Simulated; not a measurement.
Records of electronic-structure calculations.

Zn-Ag-Ag-Zn stack of (111) layers: phonon-mediated transition temperature. The cell holds 4 atoms: 2 Zn and 2 Ag. Its edges and angles: a = 2.729 Å, b = 2.729 Å, c = 37.968 Å, α = 90.0°, β = 90.0°, γ = 120.0°. Vacuum lies along c. The calculation used DFT PBEsol, scalar-relativistic, plane waves, PAW; PAW set soft_1, with cutoff 420 eV, 12×12×1 k-mesh, Methfessel-Paxton occupations, smearing width 0.2 eV, 24×24×1 scattering mesh, 3×3×1 q-mesh, PAW set soft 1 in one of its runs. The meshes are q 3×3×1, k 12×12×1, scattering 24×24×1 and the coupling constant λ is 0.559. The log mean phonon energy ħω_log is 8.59 meV. The Allen–Dynes Tc at μ* = 0.1 is 1.87 K, the Allen–Dynes Tc at μ* = 0.13 is 1.25 K and the anisotropic Eliashberg Tc at μ* = 0.1 is 1.82 K. The anisotropic Eliashberg Tc at μ* = 0.13 is 1.21 K. It took 8 runs, 44 min in all on 4 threads of Arm Neoverse V1, shared host (the runs of this entry). In the last run (PBEsol, q 3×3×1, k 12×12×1, scattering 24×24×1), with λ = 0.56 and ħω_log = 8.59 meV, Tc at μ* = 0.13 is 1.2 K by McMillan's formula, 1.2 K by Allen and Dynes's and 1.2 K by the anisotropic Eliashberg equations. Raising μ* from 0.10 to 0.16 lowers the Allen–Dynes value from 1.9 to 0.76 K. Values taken over the cell's volume include its vacuum. The program's warnings: eigensolver not converged and symmetry narrowed by fft grid. The resistivity is not converged: the component that moves most changes by 10 % between the two finest meshes at 300 K. The structure is a hand-built model. By the run's own test λ is not converged in the fine mesh: it moves by 14 % between the two finest, and by up to 32 % in the other runs. The run's transport test calls it not converged in the mesh; ρ(300 K) moves by 10 % in the component that moves most. In 1 of the runs shown, the last among them, the self-energy step met imaginary modes and the program fell back to plain Fourier phonons, a sign of a lattice near an instability that the q mesh may not hold. μ* is a typed number, phonons are harmonic, and spin fluctuations are left out; at μ* = 0.13 McMillan's formula turns 1 % in λ into about 4.1 % in Tc.

```xyz
4
Lattice="2.7292 0.0000 0.0000 -1.3646 2.3635 0.0000 0.0000 0.0000 37.9682" Properties=species:S:1:pos:R:3
Zn    0.0000    0.0000    5.4298
Ag    0.0000    1.5757    7.8004
Ag    1.3646    0.7878   10.2837
Zn    0.0000    0.0000   12.6543
```

[Logs are printed without paths, hosts, clocks, repeated set-up lines and the standing remarks that a program may print on its own settings, such as how far it seeks lower states.]

[Hosts, paths, dates, database ids (printed as entryN), source tags and the programs' standing remarks are cut or masked in the printed files.]
